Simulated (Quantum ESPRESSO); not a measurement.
# Voltage at the next charge: Al(111), 4 layers, one monolayer of Na on fcc sites against an electrode

How the rows were computed: Quantum ESPRESSO 7.5, PBE, GBRV ultrasoft; ESM with bc3, a metal electrode 4.77 Å above the top atoms; cell area 7.102 Å²; ions fixed. V is the potential energy of an electron at the electrode over the slab's Fermi level, divided by e, so that it equals the work function at zero charge; positive charge removes electrons.

| charge (e a cell) | V (V) |
| --- | --- |
| 0 | 3.448 |
| 0.0107 | 4.151 |
| 0.0213 | 4.873 |

To predict: What is V at a charge of 0.0426 e, and what capacitance do the rows imply?

**Fit.** The last two rows give dV/dq = (4.873 − 4.151)/(0.0213 − 0.0107) = 68.1 V/e, so C = 1602/(7.102 × 68.1) = 3.31 µF/cm², an effective gap of 8.854/3.31 = 2.67 Å. At constant C, V = 4.873 + 68.1 × 0.0213 = 6.32 V.

**The withheld run.** V = 6.393 V; the estimate misses by −0.07 V, 4.5 % of the step. Over the three intervals C goes 3.43, 3.31 and 3.16 µF/cm²: it falls as electrons leave, the surface charge drawing back towards the atoms.

**Limits.** Vacuum fills the gap; a dielectric or electrolyte would change C. The slab is thin.

Wall times in the study that this comes from, which may hold more runs than are used here (Quantum ESPRESSO's pw.x, SCF, PBE, NaAl4, 5 atoms, k-mesh 12×12×1, cutoff 40 Ry): 4 runs, 50 to 63 s each, on 2 MPI ranks of Intel Xeon Platinum 8375C at 2.90GHz (Ice Lake), shared host.
